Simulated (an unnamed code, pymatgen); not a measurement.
# HAuS2: calculated diffraction lines

Space group C2/m (no. 12), a = 9.5037 Å, b = 3.5450 Å, c = 5.1988 Å, β = 96.24°.

| site | atom | x | y | z |
| --- | --- | --- | --- | --- |
| 2b | Au | 0 | 1/2 | 0 |
| 4i | S | 0.1021 | 0 | 0.2601 |
| 2c | H | 0 | 0 | 1/2 |

The structure is made up (other elements in a known structure type) and was relaxed with DFT (PBE) in that symmetry; it need not be stable.

Q: Which lines appear with X-rays of λ = 0.2066 Å between 0° and 7°, and how strong are they (all lines; no thermal factor)?

```
2θ (°)   d (Å)      I     hkl
 2.291  5.1680   90.9     001
 2.506  4.7237  100.0     200
 3.206  3.6923   81.4  2 0 -1
 3.567  3.3190   36.2     110
 3.575  3.3120   15.0     201
 4.165  2.8425   33.7  1 1 -1
 4.313  2.7454   69.0     111
 4.582  2.5840    9.1     002
 4.978  2.3785   12.3  2 0 -2
 5.013  2.3619    8.5     400
 5.029  2.3543   38.3     310
 5.281  2.2423   19.4  4 0 -1
 5.355  2.2114   13.0  3 1 -1
 5.457  2.1698   11.6     202
 5.694  2.0797   38.2     311
 5.700  2.0778   36.6  1 1 -2
 5.735  2.0650    7.9     401
 5.915  2.0022   30.7     112
 6.415  1.8461   12.8  4 0 -2
 6.524  1.8153   13.6  3 1 -2
 6.682  1.7725   12.8     020
 6.876  1.7227    7.6     003
```

The strongest lines are 200 at 2.51°, 001 at 2.29° and 2 0 -1 at 3.21°. Calculated with pymatgen: kinematic powder X-ray diffraction, neutral independent atoms without anomalous dispersion, Lorentz-polarisation factor of an unpolarised beam without monochromator.

Intensity goes as |F|² × multiplicity × Lorentz-polarisation factor, with F = Σ f exp(−B s²) × Σ exp 2πi(hx + ky + lz) over the elements, s = sin θ/λ (f in electrons):

| hkl | s (Å⁻¹) | Au: f·T × phase sum | S: f·T × phase sum | H: f·T × phase sum | abs F | m | LP | I |
| --- | --- | --- | --- | --- | --- | --- | --- | --- |
| 200 | 0.106 | 74.72 × (2.00) | 13.99 × (1.13) | 0.79 × (2.00) | 166.9 | 2 | 4179.6 | 100.0 |
| 111 | 0.182 | 68.78 × (-2.00) | 11.61 × (-2.59) | 0.54 × (-2.00) | 168.7 | 4 | 1409.5 | 69.0 |
| 310 | 0.212 | 66.31 × (-2.00) | 10.80 × (-1.39) | 0.45 × (2.00) | 146.7 | 4 | 1036.1 | 38.3 |

For 200, |F| is 81 % of what all atoms in phase would give; for 310 it is 83 %.

Q: Which lines appear with neutrons of λ = 1.594 Å between 5° and 65°, and how strong are they (the 25 strongest lines; isotropic B of 0.26 Å² (Au), 0.38 Å² (S) and 0.76 Å² (H))?

| 2θ (°) | d (Å) | I | hkl |
| --- | --- | --- | --- |
| 17.743 | 5.1680 | 84.5 | 001 |
| 19.427 | 4.7237 | 17.9 | 200 |
| 24.931 | 3.6923 | 100.0 | 2 0 -1 |
| 27.789 | 3.3190 | 26.8 | 110 |
| 27.849 | 3.3120 | 9.7 | 201 |
| 33.752 | 2.7454 | 23.5 | 111 |
| 39.574 | 2.3543 | 52.6 | 310 |
| 41.641 | 2.2423 | 29.3 | 4 0 -1 |
| 45.068 | 2.0797 | 19.9 | 311 |
| 45.112 | 2.0778 | 61.8 | 1 1 -2 |
| 45.407 | 2.0650 | 8.4 | 401 |
| 46.914 | 2.0022 | 51.6 | 112 |
| 51.152 | 1.8461 | 6.6 | 4 0 -2 |
| 52.086 | 1.8153 | 18.2 | 3 1 -2 |
| 53.443 | 1.7725 | 8.2 | 020 |
| 55.117 | 1.7227 | 12.6 | 003 |
| 56.766 | 1.6766 | 18.7 | 021 |
| 56.866 | 1.6739 | 11.7 | 312 |
| 57.108 | 1.6674 | 44.5 | 510 |
| 57.405 | 1.6595 | 5.0 | 220 |
| 57.538 | 1.6560 | 6.5 | 402 |
| 59.838 | 1.5979 | 39.5 | 2 2 -1 |
| 61.248 | 1.5646 | 19.8 | 203 |
| 61.327 | 1.5628 | 4.5 | 221 |
| 61.735 | 1.5534 | 5.9 | 1 1 -3 |

The strongest lines are 2 0 -1 at 24.93°, 001 at 17.74° and 1 1 -2 at 45.11°. Calculated with pymatgen: kinematic powder neutron diffraction, constant wavelength, bound coherent scattering lengths of natural elements, Lorentz factor 1/(sin² θ cos θ), nuclear scattering alone.

Intensity goes as |F|² × multiplicity × Lorentz factor, with F = Σ b exp(−B s²) × Σ exp 2πi(hx + ky + lz) over the elements, s = sin θ/λ (b in fm):

| hkl | s (Å⁻¹) | Au: b·T × phase sum | S: b·T × phase sum | H: b·T × phase sum | abs F | m | L | I |
| --- | --- | --- | --- | --- | --- | --- | --- | --- |
| 2 0 -1 | 0.135 | 7.59 × (2.00) | 2.83 × (3.76) | -3.69 × (-2.00) | 33.2 | 2 | 22.0 | 100.0 |
| 4 0 -1 | 0.223 | 7.53 × (2.00) | 2.79 × (2.38) | -3.60 × (-2.00) | 28.9 | 2 | 8.5 | 29.3 |
| 1 1 -2 | 0.241 | 7.52 × (-2.00) | 2.79 × (-3.48) | -3.58 × (2.00) | 31.9 | 4 | 7.4 | 61.8 |

For 2 0 -1, |F| is 98 % of what all atoms in phase would give; for 4 0 -1 it is 86 %.

Scattering powers: Au Z = 79, b = 7.63 fm, S Z = 16, b = 2.847 fm and H Z = 1, b = -3.739 fm. H scatters neutrons with a negative length.

Natural hydrogen adds a large incoherent background, which is why such samples are usually deuterated.

What the underlying runs cost (HAuS2), all on 4 threads of Intel Xeon Platinum 8559C (Emerald Rapids), shared host:

| program | run | level | atoms | k-mesh | cutoff | wall time |
| --- | --- | --- | --- | --- | --- | --- |
| pymatgen | X-ray powder pattern | – | – | – | – | 1.1 s |
| pymatgen | neutron powder pattern | – | – | – | – | 1.1 s |
| unnamed code | cell relaxation | PBE | 4 | 8×8×5 | 420 eV | 20 s |

[Logs are printed without paths, hosts, clocks, repeated set-up lines and the standing remarks that a program may print on its own settings, such as how far it seeks lower states.]

[A formula made up here can match a known compound.]
